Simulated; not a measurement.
Rows from a G0W0 calculation on SnSeS (1T monolayer (Janus)) (G0W0 on PBE, plane waves, PAW; PAW set soft_1; 6×6×1 mesh, 706 empty bands, screening to 90 eV, PAW set soft_1 files), in eV. Spin-orbit coupling is left out.

```
row                       k  band   start       Σx  Σc at the solution      Vxc
  A  (0.000, -0.500, 0.000)    c2  -1.996   -7.628              -3.820  -11.932
  B                       Γ    v1  -6.252  -17.531               1.460  -15.459
  C                       Γ    c2  -2.980   -8.118              -3.692  -12.286
  D                       Γ    c1  -4.599  -11.160              -2.913  -14.587
  E  (0.000, -0.500, 0.000)    v1  -6.645  -17.560               1.706  -15.243
  F  (0.000, -0.500, 0.000)    c1  -5.280  -10.629              -2.837  -13.956
```

Question: Give the quasiparticle energies and the shift of each level.

The quasiparticle equation reads E = start + Σx + Σc(E) − Vxc.

```
row  E (eV)  shift (eV)
  A  -1.512      +0.484
  B  -6.864      −0.612
  C  -2.504      +0.477
  D  -4.084      +0.515
  E  -7.256      −0.611
  F  -4.790      +0.490
```

Limits: not at the basis limit; coarse mesh for a sheet; no spin-orbit coupling.

Run time: 9.2 min on 8 threads of Arm Neoverse V1, shared host (G0W0, PBE, SnSeS, 3 atoms, k-mesh 6×6×1, cutoff 420 eV, 706 empty bands, screening cutoff 90 eV, contour deformation).

[Paths, hosts, dates, memory and timing lines, banners, echoed tables and standing remarks are left out of the program output.]

[Logs are printed without paths, hosts, clocks, repeated set-up lines and the standing remarks that a program may print on its own settings, such as how far it seeks lower states.]

[Runs of the session that timed out or met a known fault of the program may be left out.]

[Cells called generated may have been cut or substituted from an entry of the Crystallography Open Database or the Materials Project.]

[Hosts, paths, dates, database ids (printed as entryN), source tags and the programs' standing remarks are cut or masked in the printed files.]
